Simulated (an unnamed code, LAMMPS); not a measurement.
# 42Ga2O3-58Al2O3 (mol %) with crystalline order left by the classical run (95 atoms): from LDA to hybrid functionals, part 2 of 4

What does exact exchange change in 42Ga2O3-58Al2O3 (mol %) with crystalline order left by the classical run (95 atoms)?

unnamed code; Kohn-Sham DFT, PBE, PAW (set soft_2), plane waves.

The cell: 16 Ga, 22 Al and 57 O. The quench rate of 100 K/ps far exceeds what a furnace or splat quench reaches. The starting topology of bonds comes from the classical model. Sampling is at Γ alone, for a cell whose shortest periodic width is 10 Å.

So far. Step 3 (Plane-wave single point): The r.m.s. force component of 0.57 eV/Å and the pressure of 7.4 GPa set the scale for the differences below.

### Step 4. Functional HSE06

HSE06 mixes in a quarter of exact exchange at short range, which counters self-interaction, at a higher cost.

This step: Kohn-Sham DFT, HSE06, PAW (set soft_2), plane waves (unnamed code).

Contents of input.yaml:

```yaml
crystal:
  lattice:
    - [9.81985, 0.0, 0.0]
    - [0.0, 9.81985, 0.0]
    - [0.0, 0.0, 9.81985]
  atoms:
    [... the 95 atom lines of step 3 ...]
kpoints:
  mp_grid: { grid: [1, 1, 1] }
hamiltonian:
  xc: hse06
scf:
  occupations: { method: fixed }
output:
  forces: true
  stress: true
  populations: true
  dos:
    method: { smearing: { sigma: 0.08 } }
    de: 0.1
    projected: { site_lists: { Al: [Al], Ga: [Ga], O: [O] } }
  eigenvalues: true
```

Run with:

```
$ dft run input.yaml --threads 4 --pin off --max-ram 8192MiB --backend cpu --events-out ev --progress --plain --runs-dir out
```

What it wrote:

```text
Warning: output.stress: scf.convergence.dr2_threshold = 1e-7 eV (the SCF's general default) is looser than the 1.6e-9 eV advised for a printed stress (1e-10 eV for each atom of the cell: 95, of which 16 are counted). What an SCF threshold leaves in a stress goes as its square root, and in the free energy as the threshold itself, and one threshold admits the most on a small cell: [...]
Warning: output.stress: scf.exx.energy_threshold = 1e-6 eV is looser than the 1.6e-7 eV advised for a stress under a hybrid functional (1e-8 eV for each atom of the cell: 95, of which 16 are counted). Every SCF of the exchange loop can meet its threshold on dr2 while the loop round them stops early: [...]
exact exchange: scf.exx.singularity resolves to wigner_seitz, which cuts the screened interaction at the faces of the exchange supercell's Wigner-Seitz cell, so that each pair interacts once, at the shortest of its separations (the periodic images that this leaves out come, [...]
[...]
davidson cushion auto → on  (no smearing: the cushion is to keep the highest requested band from converging to the state above it; pin scf.eigensolver.cushion to override)
Crystal: 95 atoms, lattice volume = 946.923 Å³
Basis set: ecut = 420 eV, 18613 PW (Γ), exchange–correlation on 144×144×144 points (8 copies of the dense FFT grid, shifted against one another)
Bands: 403, of which v1, the nominal top of the filled ones, is band 308 counted from 1 (307 counted from 0)
Symmetry: 1 space group operations
[...]
k-points: 1
[...]
SCF iter   1: F=—  HF=-104775.205435 eV  |F-HF|=—  |Δ(HF+E_count)|=         —  Δρ=2.68e-3  dr2=7.91e-2  ethr=1.77e-3  ⟨swp⟩=9.0  Hψ=1992  notcnv=0
[...]
SCF iter   4: F=-104775.232472 eV  HF=-104775.232475 eV  |F-HF|=3.34e-6  |Δ(HF+E_count)|=   2.63e-3  Δρ=3.24e-4  dr2=5.82e-4  ethr=4.76e-7  ⟨swp⟩=4.0  Hψ=1004  notcnv=0
SCF 1 stopped early in 4 iterations: F = -104775.232472 eV  dr2 = 5.82e-4
[...]
Exchange kernel: α = 0.2500, screened, ω = 0.2079 Å⁻¹, Wigner–Seitz truncation, v(0) = 896.8000 eV·Å³, q-mesh 1×1×1, nearest image of the exchange supercell L = 9.82 Å, pair-density grid 48×48×48, without the augmentation charges, whose exchange is taken in its separable form (sized by the pseudopotential files, [...]
Frozen-core exchange: fock
SCF iter   1: F=—  HF=-104787.104654 eV  |F-HF|=—  |Δ(HF+E_count)|=         —  Δρ=1.29e-2  dr2=7.63e-1  ethr=9.45e-7  ⟨swp⟩=11.0  Hψ=2349  notcnv=0
[...]
SCF iter   6: F=—  HF=-104787.054580 eV  |F-HF|=—  |Δ(HF+E_count)|=   4.60e-4  Δρ=2.08e-4  dr2=4.75e-4  ethr=3.10e-7  ⟨swp⟩=4.0  Hψ=1150  notcnv=0
SCF iter   7: F=-104787.054445 eV  HF=-104787.054458 eV  |F-HF|=1.28e-5  |Δ(HF+E_count)|=   1.22e-4  Δρ=4.22e-5  dr2=7.42e-5  ethr=6.76e-8  ⟨swp⟩=3.0  Hψ=992  notcnv=0
SCF 2 stopped early in 7 iterations: F = -104787.054445 eV  dr2 = 7.42e-5
  Residual-converged pass: ⟨swp⟩=4.0  Hψ=1264  notcnv=0  max |occ|·‖R‖ = 5.1e-6 eV (tolerance 6.7e-6 eV)  dr2=7.34e-5  dr2_onsite=1.05e-6  max |Δocc| = 0.0e0
hybrid outer 1: dexx = +3.005e-1 eV, tail = 5.53e-4 eV
[...]
Frozen-core exchange: fock
SCF iter   1: F=—  HF=-104787.049077 eV  |F-HF|=—  |Δ(HF+E_count)|=         —  Δρ=3.95e-5  dr2=9.30e-6  ethr=4.49e-7  ⟨swp⟩=4.0  Hψ=996  notcnv=0
[...]
SCF iter   5: F=—  HF=-104787.049093 eV  |F-HF|=—  |Δ(HF+E_count)|=   5.34e-8  Δρ=2.36e-6  dr2=4.78e-8  ethr=2.46e-11  ⟨swp⟩=4.0  Hψ=1209  notcnv=0
SCF iter   6: F=-104787.049093 eV  HF=-104787.049093 eV  |F-HF|=7.28e-10  |Δ(HF+E_count)|=   1.21e-8  Δρ=3.72e-7  dr2=1.86e-9  ethr=7.43e-12  ⟨swp⟩=3.0  Hψ=981  notcnv=0
SCF 3 converged in 6 iterations: F = -104787.049093 eV  dr2 = 1.86e-9
[...]
hybrid outer 2: dexx = +7.551e-6 eV, tail = 1.06e-7 eV, Δε = 1.50e-3 eV (about 2.51e-5 eV left of the loop's levels), ΔF = 6.88e-3 eV/Å (tail 5.54e-4)
[...]
Frozen-core exchange: fock
SCF iter   1: F=—  HF=-104787.049092 eV  |F-HF|=—  |Δ(HF+E_count)|=         —  Δρ=1.10e-6  dr2=9.39e-9  ethr=8.60e-11  ⟨swp⟩=11.0  Hψ=1158  notcnv=0
[...]
SCF iter   2: F=-104787.049092 eV  HF=-104787.049092 eV  |F-HF|=2.91e-11  |Δ(HF+E_count)|=   2.26e-9  Δρ=2.81e-7  dr2=7.70e-10  ethr=2.72e-12 (applied; sched 1.42e-12)  ⟨swp⟩=5.0  Hψ=1014  notcnv=0
SCF 4 converged in 2 iterations: F = -104787.049092 eV  dr2 = 7.70e-10
[...]
hybrid SCF converged: 3 outer / 15 inner (+4 warm-up), last move |dexx| = 2.88e-9 eV, tail = 1.76e-9 eV
Stability not checked: this state was not tested for a lower state beside it, because the functional holds exact exchange (a hybrid, or Hartree-Fock), whose exchange loop this test does not read (fock_operator; see scf.lower_state_search)
Free energy (F): -104787.049092 eV
Frozen-core exchange: fock
[...]
Internal energy: -104787.049092 eV  (E = F + TS)
E sigma→0 (E₀):  -104787.049092 eV
Fermi energy:    6.521799 eV
[...]
Σ components = -104787.049092   (vs F -104787.049092, Δ=-1.46e-11)
--- Forces (eV/Å), atoms counted from 1 ---
  atom   1  Ga    -0.24576675     0.20876208    -0.77887805
  atom   2  Ga    -0.02768756    -0.16652356    -0.06929495
  atom   3  Ga    -0.40833662    -0.33162253     0.52635292
  atom   4  Ga     0.00995648    -0.14370707     0.88790629
[...]
atom  95  O      0.94286781    -0.00491690     0.28901990
  max |Σ_I F_I| component: 1.34e-4 eV/Å
--- Stress (GPa, compression-positive) ---
       -3.321983      -0.013504       0.841293
       -0.013509      -0.310851      -1.144687
        0.841291      -1.144684       3.011059
  P = ⅓ Tr σ = -0.2073 GPa (-2.073 kbar)
--- Band table (eV) ---
[...]
--- Löwdin populations: 95 sites ---
  site symbol       q [e]
     0     Ga     11.8675
     1     Ga     11.8851
     2     Ga     11.8134
[...]
94      O      6.7923
  spilling = 0.005773 (of n_electrons = 616.000000)
```

Elapsed: 4.3 min, on 4 threads of Arm Neoverse V2, shared host; peak memory 3.3 GiB; 17 min of CPU time.

The program notes that the exchange threshold is loose for the stress and the SCF threshold is loose for the stress.

Forces differ from the reference by 109 meV/Å r.m.s., 19 % of their size; the pressure by -7.6 GPa and the gap by +1.8 eV. It took 4.3 min and 19 cycles; the reference's time can't be set against it, since the two runs asked for unlike analyses.

Read from the output:

```
free energy                                      : -104787.0491 eV
free energy per atom                             : -1103.0216 eV/atom
SCF cycles                                       : 19
pressure                                         : -0.2073 GPa
r.m.s. force component                           : 0.5927 eV/Å
longest force                                    : 2.17 eV/Å
Fermi energy                                     : 6.522 eV
gap (highest filled to lowest empty level) : 4.246 eV
spilling of the projection                       : 0.005773
```

Length of the force by element and coordination:

```csv
element,coordination,atoms,mean length of the force (eV/Å),spread,least,most
Al,all,22,0.810,0.296,0.401,1.52
Al,4,7,0.786,0.248,0.401,1.07
Al,5,8,0.731,0.158,0.460,0.964
Al,6,7,0.925,0.405,0.401,1.52
Ga,all,16,0.719,0.288,0.182,1.20
Ga,4,1,0.532,0,0.532,0.532
Ga,5,3,0.767,0.160,0.584,0.973
Ga,6,11,0.706,0.327,0.182,1.20
Ga,7,1,0.899,0,0.899,0.899
O,all,57,1.05,0.448,0.195,2.17
O,3,29,1.15,0.466,0.472,2.17
O,4,25,1.01,0.392,0.195,2.14
O,5,3,0.477,0.0634,0.413,0.564
```

Löwdin charges by element and coordination (they lack the spilled electrons, 0.037 e an atom on average):

```csv
element,coordination,atoms,mean charge (e),spread,least,most
Al,all,22,1.39,0.0338,1.32,1.44
Al,4,7,1.42,0.0165,1.40,1.44
Al,5,8,1.39,0.0134,1.36,1.40
Al,6,7,1.35,0.0171,1.32,1.37
Ga,all,16,1.13,0.0265,1.08,1.19
Ga,4,1,1.14,0,1.14,1.14
Ga,5,3,1.16,0.0177,1.14,1.19
Ga,6,11,1.12,0.0246,1.08,1.16
Ga,7,1,1.13,0,1.13,1.13
O,all,57,-0.790,0.046,-0.884,-0.670
O,3,29,-0.801,0.0493,-0.884,-0.688
O,4,25,-0.784,0.0376,-0.841,-0.670
O,5,3,-0.738,0.0253,-0.771,-0.710
```

Density of states as counts of states in windows of 1 eV (from the Fermi level), total and the larger projections:

```csv
from (eV),to (eV),total,O p,Ga d
-18,-17,2.4,0.0,0.2
-17,-16,5.6,0.1,5.4
-16,-15,119.7,1.4,115.3
-15,-14,34.7,0.4,31.7
-14,-9,0.0,0.0,0.0
-9,-8,1.8,1.2,0.0
-8,-7,20.9,14.3,0.1
-7,-6,30.0,21.7,0.2
-6,-5,37.2,28.3,0.2
-5,-4,47.5,38.2,0.3
-4,-3,50.6,43.4,0.3
-3,-2,56.1,51.0,0.3
-2,-1,66.4,62.9,0.4
-1,0,30.0,29.0,0.1
0,1,1.4,1.3,0.0
1,4,0.0,0.0,0.0
4,5,2.0,0.1,0.0
```

The curve was stored every 0.100 eV, coarse against its broadening of 0.08 eV, so these counts are rough.

With fixed occupations the program's Fermi level is the highest filled level; weight inside the gap is the broadening of levels at its edges.

Between -22 and -18 eV lie 112 more states.

The levels nearest the highest filled one (over half full), pooled over k-points and spins:

```csv
level less the highest filled one (eV),occupation
-0.500,2
-0.458,2
-0.326,2
-0.229,2
-0.152,2
0,2
4.25,0
6.15,0
6.28,0
6.40,0
6.51,0
6.77,0
```

### Step 5. Functional r2SCAN (500 eV)

The meta-GGA r2SCAN uses the kinetic energy density as well as the density and its gradient. Besides, the cutoff goes from 420 to 500 eV.

This step: Kohn-Sham DFT, r2SCAN, PAW (set soft_2), plane waves (unnamed code).

Changes to input.yaml since step 4:

```diff
@@ -10,3 +10,3 @@
 hamiltonian:
-  xc: hse06
+  xc: r2scan
 scf:
```

What it wrote:

```text
[...]
Crystal: 95 atoms, lattice volume = 946.923 Å³
Basis set: ecut = 500 eV, 23871 PW (Γ), exchange–correlation on 288×288×288 points (64 copies of the dense FFT grid, shifted against one another)
Bands: 403, of which v1, the nominal top of the filled ones, is band 308 counted from 1 (307 counted from 0)
Symmetry: 1 space group operations
[...]
k-points: 1
[...]
SCF iter   1: F=—  HF=-105037.295382 eV  |F-HF|=—  |Δ(HF+E_count)|=         —  Δρ=1.17e-2  dr2=8.93e-1  dr2_τ=5.15e0  ethr=1.77e-3  ⟨swp⟩=5.0  Hψ=1443  notcnv=0  defer=91
[...]
SCF iter   8: F=—  HF=-105040.279566 eV  |F-HF|=—  |Δ(HF+E_count)|=   1.01e-6  Δρ=8.33e-6  dr2=5.11e-7  dr2_τ=6.86e-8  ethr=3.91e-10  ⟨swp⟩=2.0  Hψ=620  notcnv=0  defer=90
SCF iter   9: F=-105040.279565 eV  HF=-105040.279566 eV  |F-HF|=2.83e-8  |Δ(HF+E_count)|=   4.80e-8  Δρ=2.83e-6  dr2=5.66e-8  dr2_τ=8.17e-9  ethr=1.62e-11  ⟨swp⟩=13.0  Hψ=2460  notcnv=0
SCF 1 converged in 9 iterations: F = -105040.279565 eV  dr2 = 5.66e-8
[...]
SCF converged after 9 iterations
Free energy (F): -105040.279565 eV
[...]
Internal energy: -105040.279565 eV  (E = F + TS)
E sigma→0 (E₀):  -105040.279565 eV
Fermi energy:    7.382850 eV
[...]
Σ components = -105040.279565   (vs F -105040.279565, Δ=0.00e0)
--- Forces (eV/Å), atoms counted from 1 ---
  atom   1  Ga    -0.26713481     0.22126508    -0.77547745
  atom   2  Ga    -0.04747568    -0.14353809    -0.07275170
  atom   3  Ga    -0.33769308    -0.30528621     0.50577765
  atom   4  Ga    -0.03051346    -0.14121300     0.87373644
[...]
atom  95  O      0.98736858     0.01622022     0.32225487
  max |Σ_I F_I| component: 3.26e-5 eV/Å
--- Stress (GPa, compression-positive) ---
       -2.936760      -0.017046       0.922807
       -0.017047       0.061250      -1.171308
        0.922826      -1.171328       3.490442
  P = ⅓ Tr σ = 0.2050 GPa (2.050 kbar)
--- Band table (eV) ---
[...]
--- Löwdin populations: 95 sites ---
  site symbol       q [e]
     0     Ga     11.8815
     1     Ga     11.8957
     2     Ga     11.8342
[...]
94      O      6.7914
  spilling = 0.005683 (of n_electrons = 616.000000)
```

Wall time 34 s (4 threads); peak memory 2.6 GiB.

Forces differ from the reference by 86 meV/Å r.m.s., 15 % of their size; the pressure by -7.2 GPa and the gap by +0.64 eV. It took 34 s and 9 cycles; the reference's time can't be set against it, since the two runs asked for unlike analyses.

### Step 6. Functional LDA

LDA has no gradient correction and tends to overbind.

This step: Kohn-Sham DFT, LDA, PAW (set soft_2), plane waves (unnamed code).

Changes to input.yaml since step 5:

```diff
@@ -10,3 +10,3 @@
 hamiltonian:
-  xc: r2scan
+  xc: lda
 scf:
```

What it wrote:

```text
[...]
Crystal: 95 atoms, lattice volume = 946.923 Å³
Basis set: ecut = 420 eV, 18613 PW (Γ)
Bands: 403, of which v1, the nominal top of the filled ones, is band 308 counted from 1 (307 counted from 0)
Symmetry: 1 space group operations
[...]
k-points: 1
[...]
SCF iter   1: F=—  HF=-102334.819402 eV  |F-HF|=—  |Δ(HF+E_count)|=         —  Δρ=1.73e-2  dr2=2.45e0  ethr=1.77e-3  ⟨swp⟩=5.0  Hψ=1405  notcnv=0  defer=92
[...]
SCF iter   9: F=—  HF=-102334.088254 eV  |F-HF|=—  |Δ(HF+E_count)|=   2.86e-8  Δρ=5.53e-6  dr2=2.19e-7  ethr=1.62e-11  ⟨swp⟩=15.0  Hψ=2392  notcnv=0
SCF iter  10: F=-102334.088254 eV  HF=-102334.088254 eV  |F-HF|=1.90e-8  |Δ(HF+E_count)|=   5.10e-8  Δρ=1.83e-6  dr2=3.01e-8  ethr=1.62e-11  ⟨swp⟩=4.0  Hψ=1241  notcnv=0
SCF 1 converged in 10 iterations: F = -102334.088254 eV  dr2 = 3.01e-8
[...]
SCF converged after 10 iterations
Free energy (F): -102334.088254 eV
[...]
Internal energy: -102334.088254 eV  (E = F + TS)
E sigma→0 (E₀):  -102334.088254 eV
Fermi energy:    7.394143 eV
[...]
Σ components = -102334.088254   (vs F -102334.088254, Δ=0.00e0)
--- Forces (eV/Å), atoms counted from 1 ---
  atom   1  Ga    -0.25030582     0.22129264    -0.77167613
  atom   2  Ga    -0.04914961    -0.12740843    -0.06282820
  atom   3  Ga    -0.33446620    -0.32819183     0.47590004
  atom   4  Ga    -0.03835424    -0.14159895     0.85292565
[...]
atom  95  O      0.94752153    -0.01297888     0.32488860
  max |Σ_I F_I| component: 2.55e-5 eV/Å
--- Stress (GPa, compression-positive) ---
       -7.301526       0.006749       0.824176
        0.006749      -4.510888      -1.120618
        0.824176      -1.120618      -1.282776
  P = ⅓ Tr σ = -4.3651 GPa (-43.651 kbar)
--- Band table (eV) ---
[...]
--- Löwdin populations: 95 sites ---
  site symbol       q [e]
     0     Ga     12.0109
     1     Ga     12.0248
     2     Ga     11.9635
[...]
94      O      6.7164
  spilling = 0.005566 (of n_electrons = 616.000000)
```

Wall time 16 s (4 threads); peak memory 1.3 GiB.

Forces differ from the reference by 103 meV/Å r.m.s., 18 % of their size; the pressure by -12 GPa and the gap by -0.088 eV.

### Step 7. Functional PBE0

PBE0 mixes in a quarter of exact exchange at all ranges.

This step: Kohn-Sham DFT, PBE0, PAW (set soft_2), plane waves (unnamed code).

Changes to input.yaml since step 6:

```diff
@@ -10,3 +10,3 @@
 hamiltonian:
-  xc: lda
+  xc: pbe0
 scf:
```

What it wrote:

```text
[...]
Crystal: 95 atoms, lattice volume = 946.923 Å³
Basis set: ecut = 420 eV, 18613 PW (Γ), exchange–correlation on 144×144×144 points (8 copies of the dense FFT grid, shifted against one another)
Bands: 403, of which v1, the nominal top of the filled ones, is band 308 counted from 1 (307 counted from 0)
Symmetry: 1 space group operations
[...]
k-points: 1
[...]
SCF iter   1: F=—  HF=-104775.225630 eV  |F-HF|=—  |Δ(HF+E_count)|=         —  Δρ=2.68e-3  dr2=7.91e-2  ethr=1.77e-3  ⟨swp⟩=9.0  Hψ=1990  notcnv=0
[...]
SCF iter   4: F=-104775.252832 eV  HF=-104775.252833 eV  |F-HF|=1.45e-6  |Δ(HF+E_count)|=   2.63e-3  Δρ=3.23e-4  dr2=5.81e-4  ethr=4.76e-7  ⟨swp⟩=4.0  Hψ=1005  notcnv=0
SCF 1 stopped early in 4 iterations: F = -104775.252832 eV  dr2 = 5.81e-4
[...]
Frozen-core exchange: fock
SCF iter   1: F=—  HF=-104796.444966 eV  |F-HF|=—  |Δ(HF+E_count)|=         —  Δρ=1.21e-2  dr2=6.87e-1  ethr=9.43e-7  ⟨swp⟩=11.0  Hψ=2344  notcnv=0
[...]
SCF iter   5: F=—  HF=-104796.512365 eV  |F-HF|=—  |Δ(HF+E_count)|=   6.35e-3  Δρ=5.18e-4  dr2=2.16e-3  ethr=2.78e-7  ⟨swp⟩=4.0  Hψ=1187  notcnv=0
SCF iter   6: F=-104796.511709 eV  HF=-104796.511821 eV  |F-HF|=1.12e-4  |Δ(HF+E_count)|=   5.44e-4  Δρ=1.18e-4  dr2=1.53e-4  ethr=2.78e-7  ⟨swp⟩=3.0  Hψ=1135  notcnv=0
SCF 2 stopped early in 6 iterations: F = -104796.511709 eV  dr2 = 1.53e-4
[...]
hybrid outer 1: dexx = +3.813e-1 eV, tail = 8.49e-4 eV
Frozen-core exchange: fock
SCF iter   1: F=—  HF=-104796.506744 eV  |F-HF|=—  |Δ(HF+E_count)|=         —  Δρ=4.24e-5  dr2=1.29e-5  ethr=6.89e-7  ⟨swp⟩=5.0  Hψ=989  notcnv=0
[...]
SCF iter   5: F=—  HF=-104796.506776 eV  |F-HF|=—  |Δ(HF+E_count)|=   2.47e-8  Δρ=3.17e-6  dr2=8.95e-8  ethr=2.67e-11  ⟨swp⟩=4.0  Hψ=1231  notcnv=0
SCF iter   6: F=-104796.506776 eV  HF=-104796.506776 eV  |F-HF|=2.55e-9  |Δ(HF+E_count)|=   2.48e-8  Δρ=6.08e-7  dr2=3.89e-9  ethr=1.41e-11  ⟨swp⟩=3.0  Hψ=966  notcnv=0
SCF 3 converged in 6 iterations: F = -104796.506776 eV  dr2 = 3.89e-9
[...]
Frozen-core exchange: fock
SCF iter   1: F=—  HF=-104796.506776 eV  |F-HF|=—  |Δ(HF+E_count)|=         —  Δρ=1.20e-6  dr2=1.09e-8  ethr=9.46e-11  ⟨swp⟩=11.0  Hψ=1136  notcnv=0
SCF iter   2: F=-104796.506776 eV  HF=-104796.506776 eV  |F-HF|=2.76e-10  |Δ(HF+E_count)|=   1.91e-9  Δρ=3.04e-7  dr2=8.86e-10  ethr=2.34e-12 (applied; sched 1.65e-12)  ⟨swp⟩=5.0  Hψ=1006  notcnv=0
SCF 4 converged in 2 iterations: F = -104796.506776 eV  dr2 = 8.86e-10
[...]
Free energy (F): -104796.506776 eV
Frozen-core exchange: fock
[...]
Internal energy: -104796.506776 eV  (E = F + TS)
E sigma→0 (E₀):  -104796.506776 eV
Fermi energy:    6.115873 eV
[...]
Σ components = -104796.506776   (vs F -104796.506776, Δ=0.00e0)
--- Forces (eV/Å), atoms counted from 1 ---
  atom   1  Ga    -0.24642631     0.21819341    -0.78365319
  atom   2  Ga    -0.03255925    -0.16964040    -0.06815874
  atom   3  Ga    -0.40718351    -0.33379154     0.52487170
  atom   4  Ga     0.00555447    -0.14189774     0.88878254
[...]
atom  95  O      0.93931873    -0.00309535     0.29238110
  max |Σ_I F_I| component: 1.36e-4 eV/Å
--- Stress (GPa, compression-positive) ---
       -3.429853      -0.014762       0.835620
       -0.014770      -0.411207      -1.131809
        0.835616      -1.131804       2.901395
  P = ⅓ Tr σ = -0.3132 GPa (-3.132 kbar)
--- Band table (eV) ---
[...]
--- Löwdin populations: 95 sites ---
  site symbol       q [e]
     0     Ga     11.8685
     1     Ga     11.8859
     2     Ga     11.8151
[...]
94      O      6.7922
  spilling = 0.005761 (of n_electrons = 616.000000)
```

The job ended after 4.3 min (4 threads; peak memory 3.3 GiB; 17 min of CPU time).

Forces differ from the reference by 109 meV/Å r.m.s., 19 % of their size; the pressure by -7.7 GPa and the gap by +2.5 eV. It took 4.3 min and 18 cycles; the reference's time can't be set against it, since the two runs asked for unlike analyses.

(Continued in part 3 of 4.)

[Logs are printed without paths, hosts, clocks, repeated set-up lines and the standing remarks that a program may print on its own settings, such as how far it seeks lower states.]

[Hosts, paths, dates, database ids (printed as entryN), source tags and the programs' standing remarks are cut or masked in the printed files.]
